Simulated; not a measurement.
## NH3 on Nb(110), ontop start, 2x2 cell: photoemission fingerprints

What would XPS and UPS show for NH3 on Nb(110), ontop start, 2x2 cell?

Method: DFT, PBE, plane-wave PAW, default files, scalar-relativistic.

## 1. The structure

The cell holds 4 atoms: 4 Nb. Cell: a = 3.310 Å, b = 2.867 Å, c = 22.022 Å, α = 90.0°, β = 90.0°, γ = 54.7°. It derives from Nb. Vacuum lies along c.

## 2. The clean face

The clean face is the reference for what the added atoms change.

The input, input.yaml:

```yaml
crystal:
  lattice:
    - [3.31, 0.0, 0.0]
    - [1.655, 2.3405234457, 0.0]
    - [0.0, 0.0, 22.0215703372]
  atoms:
    - { symbol: Nb, position: [0.0, 0.0, 0.659424833] }
    - { symbol: Nb, position: [0.5, 0.0, 0.553141611] }
    - { symbol: Nb, position: [0.0, 0.0, 0.446858389] }
    - { symbol: Nb, position: [0.5, 0.0, 0.340575167] }
kpoints:
  mp_grid: { grid: [16, 16, 1] }
scf:
  occupations: { method: fermi_dirac, width: 0.05 }
  n_extra_bands: 12
hamiltonian:
  xc: pbe
  pseudopotentials: { kind: paw }
output:
  forces: true
  write_potential: true
  volumetric_format: []
  dos:
    projected: true
    de: 0.05
    e_range: [-30, 12]
    method: { smearing: { sigma: 0.1, scheme: gaussian } }
efield:
  axis: 3
  dipole_correction: true
relax:
  f_tol: 0.03
  max_steps: 50
  constraints: [{ sites: [2, 3] }]
```

The run is started by

```
$ dft run input.yaml --threads 4 --pin off --max-ram 20480MiB --backend cpu --events-out ev --progress --plain --runs-dir out
```

Numbers of over 12 decimals in the logs are rounded to 6 here.

Output:

```text
scf.n_extra_bands = 12 over 26 filled bands (N_el = 52.0): the run solves 38 bands
Engine: dft, aarch64-unknown-linux-gnu
Pseudopotentials: kind: paw
Pseudopotential: Nb, paw, valence charge 13, recommended cutoff 420 eV (normal), Nb.paw
Functional definition: PBE
  parameter kappa = 0.804
  parameter beta = 0.066725
  exchange = pbe_x(kappa = kappa, mu = beta*pi^2/3)
  correlation = pbe_c(beta = beta)
Crystal: 4 atoms, lattice volume = 170.604 Å³
Basis set: ecut = 420 eV, 3347 PW (Γ), exchange–correlation on 48×40×300 points (8 copies of the dense FFT grid, shifted against one another)
Bands: 38, of which v1, the nominal top of the filled ones, is band 26 counted from 1 (25 counted from 0)
Symmetry: 4 space group operations
k-points: 73 of 256
Non-local potential: Nb, projectors of the file, l = 0: 3, l = 1: 2, l = 2: 2, l = 3: 1
PAW form: soft (Blöchl's): semilocal exchange-correlation on the pseudo side does not see the compensation charge
PAW one-centre angular grid: Nb, 590 points (default); XC on 64 Gauss nodes
Initial density: superposition of atomic densities (neutral atoms: chi_scale 0, normalization atom), corrected by the library's trained network
Initial wavefunctions: pseudopotential atomic-orbital guess
Functional: x = pbe(κ = 0.804, μ = 0.219515), c = pbe(β = 0.066725)
SCF iter   1: F=—  HF=-18207.215434 eV  |F-HF|=—  |Δ(HF+E_count)|=         —  Δρ=1.05e-2  dr2=3.48e0  ethr=1.77e-3  p=0.000 e·Å  D=1.42e-13 V/Å  ΔV_dip=-0.00 eV  dr2_dipole=2.90e-6  V_vac-E_F(+/−)=4.88/4.88 eV  ⟨swp⟩=7.4  Hψ=11995  notcnv=0  defer=36
efield: sawtooth ramp at fractional position 0.9500 (placed from the atoms, in the widest stretch of the axis that holds none; the zero of the levels goes with the place), width 0.1000; the density the first Hamiltonian is built on has a dipole p = 0.000 e·Å; the dipole correction subtracts the counter field D = 1.42e-13 V/Å, which shifts the + side's vacuum level by -0.00 eV against the − side's; the planar-averaged density in the ramp window peaks in size at 2.9e-5 e/Å³
preconditioner: auto → LDOS  [metal: Δε(μ)=0.003 eV  Ē_g=4.469 eV  σ=0.050 eV  W_gap=0.01  n_scr=14 (ndim 8)  ℏωp=12.7 eV  f_vac=0.492  D(μ)=4.91/eV (n_scr^D=16)  β→1.0]
SCF iter   2: F=—  HF=-18207.107963 eV  |F-HF|=—  |Δ(HF+E_count)|=   1.07e-1  Δρ=3.13e-3  dr2=1.68e-1  ethr=1.77e-3  p=-0.000 e·Å  D=-4.61e-7 V/Å  ΔV_dip=0.00 eV  dr2_dipole=1.10e-6  V_vac-E_F(+/−)=4.48/4.48 eV  ⟨swp⟩=1.9  Hψ=3644  notcnv=0  defer=169
SCF iter   3: F=—  HF=-18207.104219 eV  |F-HF|=—  |Δ(HF+E_count)|=   3.74e-3  Δρ=7.89e-4  dr2=1.03e-2  ethr=3.22e-4  p=-0.000 e·Å  D=-2.34e-6 V/Å  ΔV_dip=0.00 eV  dr2_dipole=1.98e-7  V_vac-E_F(+/−)=4.55/4.55 eV  ⟨swp⟩=2.0  Hψ=3087  notcnv=0  defer=239
SCF iter   4: F=—  HF=-18207.103559 eV  |F-HF|=—  |Δ(HF+E_count)|=   6.59e-4  Δρ=1.85e-4  dr2=1.20e-4  ethr=1.97e-5  p=0.000 e·Å  D=6.87e-7 V/Å  ΔV_dip=-0.00 eV  dr2_dipole=3.00e-9  V_vac-E_F(+/−)=4.53/4.53 eV  ⟨swp⟩=2.0  Hψ=3257  notcnv=0  defer=240
iter 5 did not close the SCF: its close was put off for the readings that it lacked (scf_convergence_deferred on its scf_iter line)
SCF iter   5: F=-18207.103558 eV  HF=-18207.103557 eV  |F-HF|=1.06e-6  |Δ(HF+E_count)|=   2.18e-6  Δρ=3.83e-5  dr2=4.32e-6  ethr=2.30e-7  p=0.000 e·Å  D=3.82e-7 V/Å  ΔV_dip=-0.00 eV  dr2_dipole=1.73e-10  V_vac-E_F(+/−)=4.53/4.53 eV  ⟨swp⟩=2.0  Hψ=3462  notcnv=0  defer=238
SCF iter   6: F=-18207.103560 eV  HF=-18207.103561 eV  |F-HF|=5.83e-7  |Δ(HF+E_count)|=   3.66e-6  Δρ=1.23e-5  dr2=1.02e-6  ethr=8.30e-9  p=0.000 e·Å  D=2.54e-7 V/Å  ΔV_dip=-0.00 eV  dr2_dipole=8.08e-13  V_vac-E_F(+/−)=4.53/4.53 eV  ⟨swp⟩=13.8  Hψ=23618  notcnv=0
SCF 1 converged in 6 iterations: F = -18207.103560 eV  dr2 = 1.02e-6
  greatest PAW one-centre occupation: 0.998 electrons in one spin orbital (limit 2), on the Nb atom at site 1 (counted from 0), in its partial waves of l = 0
relax step   1: F+E_penalty+E_count = -18207.10356019 eV  Δ(F+E_penalty+E_count) = +0.000e0 eV  max|allowed force component| = 4.081e-1 eV/Å  Δτ_max = 0.0000 Å  (6 SCF iters, dr2 threshold 2.25e-5 eV, accepted)
Initial density: handed on by an earlier stage of this run
Initial wavefunctions: those handed on with the density
iter 1 solved again at ethr=1.91e-3 eV; its pass at ethr=3.10e-3 eV (dr2=9.96e-1 eV) is discarded
SCF iter   1: F=—  HF=-18207.172204 eV  |F-HF|=—  |Δ(HF+E_count)|=         —  Δρ=1.13e-2  dr2=9.46e-1  ethr=1.91e-3  p=0.000 e·Å  D=2.23e-7 V/Å  ΔV_dip=-0.00 eV  dr2_dipole=9.20e-3  V_vac-E_F(+/−)=4.57/4.57 eV  ⟨swp⟩=1.0  Hψ=10262  notcnv=0  defer=191
efield: sawtooth ramp at fractional position 0.9500 (handed on by an earlier solve), width 0.1000; the density the first Hamiltonian is built on has a dipole p = 0.000 e·Å; the dipole correction subtracts the counter field D = 2.23e-7 V/Å, which shifts the + side's vacuum level by -0.00 eV against the − side's; the planar-averaged density in the ramp window peaks in size at 8.9e-6 e/Å³
preconditioner: auto → LDOS  [metal: Δε(μ)=0.016 eV  Ē_g=4.562 eV  σ=0.050 eV  W_gap=0.08  n_scr=14 (ndim 8)  ℏωp=12.7 eV  f_vac=0.498  D(μ)=4.79/eV (n_scr^D=14)  β→1.0]
SCF iter   2: F=—  HF=-18207.121773 eV  |F-HF|=—  |Δ(HF+E_count)|=   5.04e-2  Δρ=5.05e-3  dr2=1.87e-1  ethr=1.82e-3  p=0.012 e·Å  D=1.24e-2 V/Å  ΔV_dip=-0.27 eV  dr2_dipole=1.62e-3  V_vac-E_F(+/−)=4.26/4.53 eV  ⟨swp⟩=2.2  Hψ=3834  notcnv=0  defer=194
SCF iter   3: F=—  HF=-18207.107788 eV  |F-HF|=—  |Δ(HF+E_count)|=   1.40e-2  Δρ=1.83e-3  dr2=2.53e-2  ethr=3.59e-4  p=0.005 e·Å  D=4.81e-3 V/Å  ΔV_dip=-0.11 eV  dr2_dipole=1.66e-3  V_vac-E_F(+/−)=4.44/4.55 eV  ⟨swp⟩=2.8  Hψ=4238  notcnv=0  defer=235
SCF iter   4: F=—  HF=-18207.104446 eV  |F-HF|=—  |Δ(HF+E_count)|=   3.34e-3  Δρ=3.85e-4  dr2=5.27e-4  ethr=4.86e-5  p=0.005 e·Å  D=5.75e-3 V/Å  ΔV_dip=-0.13 eV  dr2_dipole=1.27e-5  V_vac-E_F(+/−)=4.42/4.54 eV  ⟨swp⟩=2.4  Hψ=4315  notcnv=0  defer=248
SCF iter   5: F=—  HF=-18207.104356 eV  |F-HF|=—  |Δ(HF+E_count)|=   8.96e-5  Δρ=1.10e-4  dr2=3.97e-5  ethr=1.01e-6  p=0.005 e·Å  D=5.71e-3 V/Å  ΔV_dip=-0.13 eV  dr2_dipole=2.86e-6  V_vac-E_F(+/−)=4.42/4.54 eV  ⟨swp⟩=2.5  Hψ=3863  notcnv=0  defer=249
SCF iter   6: F=-18207.104366 eV  HF=-18207.104372 eV  |F-HF|=5.31e-6  |Δ(HF+E_count)|=   1.54e-5  Δρ=3.19e-5  dr2=6.20e-6  ethr=2.00e-8  p=0.005 e·Å  D=5.53e-3 V/Å  ΔV_dip=-0.12 eV  dr2_dipole=2.10e-6  V_vac-E_F(+/−)=4.42/4.54 eV  ⟨swp⟩=17.6  Hψ=24617  notcnv=0
SCF 2 converged in 6 iterations: F = -18207.104366 eV  dr2 = 6.20e-6
  Residual-converged pass: ⟨swp⟩=1.0  Hψ=3066  notcnv=0  max |occ|·‖R‖ = 7.0e-9 eV (tolerance 1.0e-8 eV)  dr2=6.20e-6  dr2_onsite=3.36e-8  max |Δocc| = 3.9e-10
relax step   2: F+E_penalty+E_count = -18207.10436625 eV  Δ(F+E_penalty+E_count) = -8.061e-4 eV  max|allowed force component| = 5.159e-1 eV/Å  Δτ_max = 0.1926 Å  (6 SCF iters, dr2 threshold 1.04e-5 eV, accepted)
iter 1 solved again at ethr=4.84e-4 eV; its pass at ethr=3.10e-3 eV (dr2=2.52e-1 eV) is discarded
SCF iter   1: F=—  HF=-18207.143813 eV  |F-HF|=—  |Δ(HF+E_count)|=         —  Δρ=5.45e-3  dr2=2.55e-1  ethr=4.84e-4  p=0.005 e·Å  D=5.53e-3 V/Å  ΔV_dip=-0.12 eV  dr2_dipole=3.56e-3  V_vac-E_F(+/−)=4.40/4.52 eV  ⟨swp⟩=1.5  Hψ=9172  notcnv=0  defer=232
efield: sawtooth ramp at fractional position 0.9500 (handed on by an earlier solve), width 0.1000; the density the first Hamiltonian is built on has a dipole p = 0.005 e·Å; the dipole correction subtracts the counter field D = 5.53e-3 V/Å, which shifts the + side's vacuum level by -0.12 eV against the − side's; the planar-averaged density in the ramp window peaks in size at 6.3e-6 e/Å³
preconditioner: auto → LDOS  [metal: Δε(μ)=0.012 eV  Ē_g=4.486 eV  σ=0.050 eV  W_gap=0.06  n_scr=14 (ndim 8)  ℏωp=12.7 eV  f_vac=0.494  D(μ)=5.45/eV (n_scr^D=36)  β→1.0]
SCF iter   2: F=—  HF=-18207.130359 eV  |F-HF|=—  |Δ(HF+E_count)|=   1.35e-2  Δρ=1.94e-3  dr2=1.78e-2  ethr=4.84e-4  p=-0.000 e·Å  D=-1.48e-4 V/Å  ΔV_dip=0.00 eV  dr2_dipole=6.94e-6  V_vac-E_F(+/−)=4.55/4.55 eV  ⟨swp⟩=2.2  Hψ=3440  notcnv=0  defer=232
SCF iter   3: F=—  HF=-18207.129131 eV  |F-HF|=—  |Δ(HF+E_count)|=   1.23e-3  Δρ=9.44e-4  dr2=7.11e-3  ethr=3.42e-5  p=0.003 e·Å  D=3.26e-3 V/Å  ΔV_dip=-0.07 eV  dr2_dipole=8.46e-4  V_vac-E_F(+/−)=4.46/4.54 eV  ⟨swp⟩=3.3  Hψ=5442  notcnv=0  defer=234
SCF iter   4: F=—  HF=-18207.128123 eV  |F-HF|=—  |Δ(HF+E_count)|=   1.01e-3  Δρ=2.94e-4  dr2=6.74e-4  ethr=1.37e-5  p=0.003 e·Å  D=2.72e-3 V/Å  ΔV_dip=-0.06 eV  dr2_dipole=9.12e-5  V_vac-E_F(+/−)=4.48/4.54 eV  ⟨swp⟩=1.9  Hψ=3340  notcnv=0  defer=235
SCF iter   5: F=—  HF=-18207.128085 eV  |F-HF|=—  |Δ(HF+E_count)|=   3.77e-5  Δρ=5.31e-5  dr2=2.83e-5  ethr=1.30e-6  p=0.002 e·Å  D=2.55e-3 V/Å  ΔV_dip=-0.06 eV  dr2_dipole=5.80e-6  V_vac-E_F(+/−)=4.48/4.54 eV  ⟨swp⟩=2.1  Hψ=3300  notcnv=0  defer=235
SCF iter   6: F=-18207.128085 eV  HF=-18207.128086 eV  |F-HF|=8.02e-7  |Δ(HF+E_count)|=   5.49e-7  Δρ=1.38e-5  dr2=1.02e-6  ethr=3.20e-8  p=0.002 e·Å  D=2.60e-3 V/Å  ΔV_dip=-0.06 eV  dr2_dipole=3.11e-7  V_vac-E_F(+/−)=4.48/4.54 eV  ⟨swp⟩=16.8  Hψ=23309  notcnv=0
SCF 3 converged in 6 iterations: F = -18207.128085 eV  dr2 = 1.02e-6
relax step   3: F+E_penalty+E_count = -18207.12808502 eV  Δ(F+E_penalty+E_count) = -2.372e-2 eV  max|allowed force component| = 1.889e-2 eV/Å  Δτ_max = 0.0912 Å  (6 SCF iters, dr2 threshold 1.66e-5 eV, accepted)
iter 1 solved again at ethr=1.95e-9 eV; its pass at ethr=3.10e-3 eV (dr2=1.01e-6 eV) is discarded
SCF iter   1: F=—  HF=-18207.128060 eV  |F-HF|=—  |Δ(HF+E_count)|=         —  Δρ=1.38e-5  dr2=1.01e-6  ethr=1.95e-9  p=0.002 e·Å  D=2.60e-3 V/Å  ΔV_dip=-0.06 eV  dr2_dipole=3.09e-7  V_vac-E_F(+/−)=4.48/4.54 eV  ⟨swp⟩=1.0  Hψ=7300  notcnv=0
efield: sawtooth ramp at fractional position 0.9500 (handed on by an earlier solve), width 0.1000; the density the first Hamiltonian is built on has a dipole p = 0.002 e·Å; the dipole correction subtracts the counter field D = 2.60e-3 V/Å, which shifts the + side's vacuum level by -0.06 eV against the − side's; the planar-averaged density in the ramp window peaks in size at 6.4e-6 e/Å³
preconditioner: auto → LDOS  [metal: Δε(μ)=0.029 eV  Ē_g=4.486 eV  σ=0.050 eV  W_gap=0.14  n_scr=14 (ndim 8)  ℏωp=12.7 eV  f_vac=0.494  D(μ)=5.21/eV (n_scr^D=28)  β→1.0]
SCF iter   2: F=—  HF=-18207.128086 eV  |F-HF|=—  |Δ(HF+E_count)|=   2.62e-5  Δρ=9.92e-6  dr2=6.48e-7  ethr=1.95e-9  p=0.002 e·Å  D=2.60e-3 V/Å  ΔV_dip=-0.06 eV  dr2_dipole=8.67e-8  V_vac-E_F(+/−)=4.48/4.54 eV  ⟨swp⟩=2.3  Hψ=4093  notcnv=0
SCF iter   3: F=-18207.128086 eV  HF=-18207.128086 eV  |F-HF|=5.06e-8  |Δ(HF+E_count)|=   3.89e-8  Δρ=2.74e-6  dr2=5.69e-8  ethr=1.92e-10  p=0.002 e·Å  D=2.62e-3 V/Å  ΔV_dip=-0.06 eV  dr2_dipole=2.22e-8  V_vac-E_F(+/−)=4.48/4.54 eV  ⟨swp⟩=9.7  Hψ=19780  notcnv=0
SCF 4 converged in 3 iterations: F = -18207.128086 eV  dr2 = 5.69e-8
relax step   4: F+E_penalty+E_count = -18207.12808600 eV  Δ(F+E_penalty+E_count) = -9.778e-7 eV  max|allowed force component| = 1.875e-2 eV/Å  Δτ_max = 0.0000 Å  (3 SCF iters, accepted)
NSCF: frozen V_eff on 73 k-points
the band table was solved once a step of the walk had ended and its energy, with any forces and stress, was formed, with the checks that follow a solve (14236 applications of the Hamiltonian). They found nothing against the state; the energy, forces and stress were not computed again (output.eigenvalues in the input reference)
WARN: The output density's exchange-correlation potential varies sharply where the density is thin. Do not read a vacuum level from v_tot or v_xc, or from such a field of the output density. On a cell that repeats whose density bears no net charge and no dipole along the vacuum's axis use v_es (v_loc + v_h of the components); under efield.dipole_correction with no amplitude use v_es + v_field, which holds any externa [...]
SCF converged after 3 iterations
Free energy (F): -18207.128086 eV
Harris-Foulkes:  -18207.128086 eV  (|F-HF|=5.06e-8)
Internal energy: -18207.084410 eV  (E = F + TS)
E sigma→0 (E₀):  -18207.106248 eV
Entropy (-TS):   -0.043676 eV (-10.919 meV/atom)
Fermi energy:    5.103069 eV
Dipole field:    D = 0.002408 V/Å  (p = 0.002270 e·Å, saw-weighted, corrected)
Work function:   Φ+ = 4.4815 eV   Φ− = 4.5345 eV
Levels:          The Fermi level and band energies are counted from a zero that moves with the ramp; work functions are not
--- Per-component energies (eV) ---
  E_band       = -934.143979
  E_kinetic    = 1574.491829
  E_local      = -42885.475537  (includes V_loc(G=0)·N_el)
  E_nonlocal   = 481.648018
  E_hartree    = 20586.978722
  E_xc         = -699.150896
  E_vxc        = -847.723706  (∫ρ·V_xc dr)
  E_paw        = -12293.976255  (= ΣΔE_a)
  E_vpaw       = -431.038016  (= ΣTr[D̂ρ^β])
  E_aug_tail   = 0.000026  (compensation charges beyond the density's cutoff)
  E_efield     = 0.000003  (sawtooth field / dipole correction)
  E_vefield    = 0.002798  (∫n·V_field dr)
  E_ewald      = 15028.399680
  E_smearing   = -0.043676  (= −TS)
  E_closure    = 0.000000  (closes the sum)
  Σ components = -18207.128086   (vs F -18207.128086, Δ=0.00e0)
--- Forces (eV/Å), atoms counted from 1 ---
  atom   1  Nb     0.00000000     0.00000000     0.01341341
  atom   2  Nb     0.00000000    -0.00000000    -0.01874591
  atom   3  Nb     0.00000000    -0.00000000    -0.44294193
  atom   4  Nb     0.00000000     0.00000000     0.44835743
  max |Σ_I F_I| component: 8.30e-5 eV/Å
--- Band table (eV; the first three rows and the last of 73) ---
  k-point 0: bands = [... 22 lower, 4.5642, 4.6255, 4.7963, 5.1996, 5.3026, 5.6885, 5.7676, 6.8096, ... 8 higher]
  k-point 1: bands = [... 22 lower, 4.6241, 4.7066, 4.8528, 5.2880, 5.3458, 5.5984, 5.6077, 6.3471, ... 8 higher]
  k-point 2: bands = [... 22 lower, 4.5666, 4.9256, 5.0520, 5.1626, 5.2192, 5.4645, 5.5752, 5.7569, ... 8 higher]
  k-point 72: bands = [... 22 lower, 3.9948, 4.4507, 4.5160, 4.5972, 5.1601, 5.1754, 5.3398, 6.8803, ... 8 higher]
--- Relaxed structure (4 steps of the walk, 4 accepted, 0 SCFs on fresh bases) ---
  F+E_penalty+E_count = -18207.12808600 eV   max|allowed force component| = 1.875e-2 eV/Å
  atoms:
    - { symbol: Nb, position: [1.2027485303337891e-18, -2.4054970606675782e-18, 0.654819] }
    - { symbol: Nb, position: [0.5, 2.8929772554593465e-19, 0.553696] }
    - { symbol: Nb, position: [0.0, 0.0, 0.446858389] }
    - { symbol: Nb, position: [0.5, 0.0, 0.340575167] }
```

Wall time 36 s (4 threads of Arm Neoverse V1, shared host); peak memory 0.74 GiB.

Relaxation path:

```
step  energy less that of the first step (eV)  largest force component (eV/Å)
   1                                   0.0000                          0.4081
   2                                  -0.0008                          0.5159
   3                                  -0.0245                          0.0189
   4                                  -0.0245                          0.0187
```

The run keeps the 4 symmetry operations that it works with, so distortions that break them were not tested.

The atoms that moved most (Å):

```csv
atom,dx,dy,dz,length
Nb1,0.000,0.000,-0.101,0.101
Nb2,0.000,0.000,0.012,0.012
```

The relaxed structure:

```xyz
4
Lattice="3.3100 0.0000 0.0000 1.6550 2.3405 0.0000 0.0000 0.0000 22.0216" Properties=species:S:1:pos:R:3
Nb    0.0000    0.0000   14.4201
Nb    1.6550    0.0000   12.1932
Nb    0.0000    0.0000    9.8405
Nb    1.6550    0.0000    7.5000
```

This step gave:

```
free energy                                    : -18207.1281 eV
energy at zero smearing                        : -18207.1062 eV
smearing term TS                               : 0.04368 eV
Fermi energy                                   : 5.103 eV
symmetry operations                            : 4
zero of energy                                 : Fermi level
share of occupied states in no projected shell : 0.0074 of the occupied states in the window
DOS at the Fermi level                         : 5.204 states/eV/cell
work function, upper face                      : 4.479 eV
work function, lower face                      : 4.537 eV
```

The DOS has structure finer than the step of the table below, so its rows give means over 1 eV, whole bins alone (the curve runs from -30.0 to 3.02 eV). Peaks (eV: height): total -2.7: 6.11, -1.5: 8.36, -0.5: 7.30, 1.7: 4.70; Nb 4d -2.4: 5.05, -1.5: 8.11, -0.5: 6.23, 1.7: 4.15; Nb 5s -3.4: 1.41, -2.7: 1.05, -0.5: 0.848, 0.1: 0.748; Nb 5p* 0.2: 0.340, 0.8: 0.302, 1.2: 0.310, 1.5: 0.378.

* holds the states left over by the projection beside any projected weight of its own. Table of DOS by E, zero at the Fermi level; means over each step; values in states/eV/cell:

```
E (eV)   total    Nb 4d   Nb 5s   Nb 5p*  Nb 4p
    -7       0        0       0        0      0
    -6  0.0131   6.6e-5  0.0129   1.7e-4      0
    -5   0.269  0.00689   0.256  0.00671      0
    -4   0.812    0.217   0.571   0.0245      0
    -3    4.56     3.47    1.00   0.0830      0
    -2    4.50     4.10   0.310   0.0877      0
    -1    6.63     6.15   0.333    0.142      0
     0    5.50     4.67   0.596    0.238      0
     1    3.29     2.71   0.322    0.258      0
     2    4.69     4.22   0.233    0.230      0
```

Maxima picked by a test of local sharpness, so broad peaks and shoulders can be missing; peaks within 0.45 eV of a curve's cut are left out. Valence peaks, by row:

```csv
photon energy (eV),binding energy (eV),height (% of the maximum within 13 eV),main shell,its share (%)
21.2,2.55,65,Nb 4d,99.88
21.2,1.4,100,Nb 4d,99.96
21.2,0.5,80.27,Nb 4d,99.88
100,2.6,71.91,Nb 4d,89.68
100,1.4,100,Nb 4d,98.39
100,0.5,86.59,Nb 4d,92.5
1487,2.55,67.77,Nb 4d,94.58
1487,1.4,100,Nb 4d,99.12
1487,0.5,82.69,Nb 4d,95.94
8048,5.1,11.6,Nb 5s,96.02
8048,3.3,82.43,Nb 5s,59.45
8048,2.65,93.29,Nb 4d,56.92
8048,1.4,91.72,Nb 4d,91.28
8048,0.5,100,Nb 4d,67.08
```

The planar mean, electrostatic potential oscillates, so the rows of the table below give means over windows of 1 Å about each position, cut where the curve ends. Its maxima inside the range that stand out by 2 % of the span (Å: eV): 8.7: -0.996, 11.0: -0.981, 13.4: -2.06. Its minima: 7.5: -21.7, 9.8: -21.5, 12.2: -21.5, 14.4: -21.7.

From the Fermi level. The planar mean, electrostatic potential by z; means over each step:

z (Å), planar mean, electrostatic potential (eV) and a bar from the least value:
```
        0        4.5 ##############################
        1        4.5 ##############################
        2        4.5 ##############################
        3        4.5 ##############################
        4        4.5 ##############################
        5        4.3 ##############################
        6        2.0 ###########################
        7      -12.7 ######
        8      -12.5 #######
        9       -6.1 ###############
       10      -17.5 
       11       -3.5 ###################
       12      -17.2 
       13       -7.1 ##############
       14      -14.1 #####
       15      -11.1 #########
       16        2.4 ###########################
       17        4.2 ##############################
       18        4.5 ##############################
       19        4.5 ##############################
       20        4.5 ##############################
       21        4.5 ##############################
```

Recipe: projected DOS times atomic cross section and asymmetry factor (unpolarised light, 54.7° from the beam), occupied states only, Fermi edge at 77 K, a Lorentzian width of 0.1 eV growing by 0 eV per eV of binding energy, and a resolution of 0.2 eV. Each atom is damped by exp[−depth/(λ cos θ)], θ = 30° from the normal, λ from the universal curve. Curves are cut 10 eV under the photon energy, above any shell that the free atom's threshold puts out of reach, or at the lower edge of the window: 11.2 eV at 21.2 eV, 30 eV at 100 eV, 30 eV at 1486.7 eV and 30 eV at 8047.8 eV. Matrix elements of the solid and inelastic losses aren't modelled, nor non-dipole terms, which matter above 3 keV.

How the area divides among the shells (%):

```
shell  21.2 eV  100 eV  1486.7 eV  8047.8 eV
Nb 5s      0.1     5.7        2.7        9.9
Nb 4p      0.0    37.2       45.7       74.1
Nb 4d     99.9    56.9       51.5       15.7
```

The window's lower edge cuts through Nb 4p, so the shares at energies that reach it are artefacts of the cut.

At the Fermi level the DOS is 5.20 states/eV a cell, and on the broadened curves Nb 4d holds 85 % of the total there.

(Part 1 of 4 ends here.)

[Logs are printed without paths, hosts, clocks, repeated set-up lines and the standing remarks that a program may print on its own settings, such as how far it seeks lower states.]

[Hosts, paths, dates, database ids (printed as entryN), source tags and the programs' standing remarks are cut or masked in the printed files.]

[Maps of the electrostatic potential energy from the program leave out the sawtooth potential of an applied field or a dipole correction, so their vacuum need not be flat; work functions include it.]
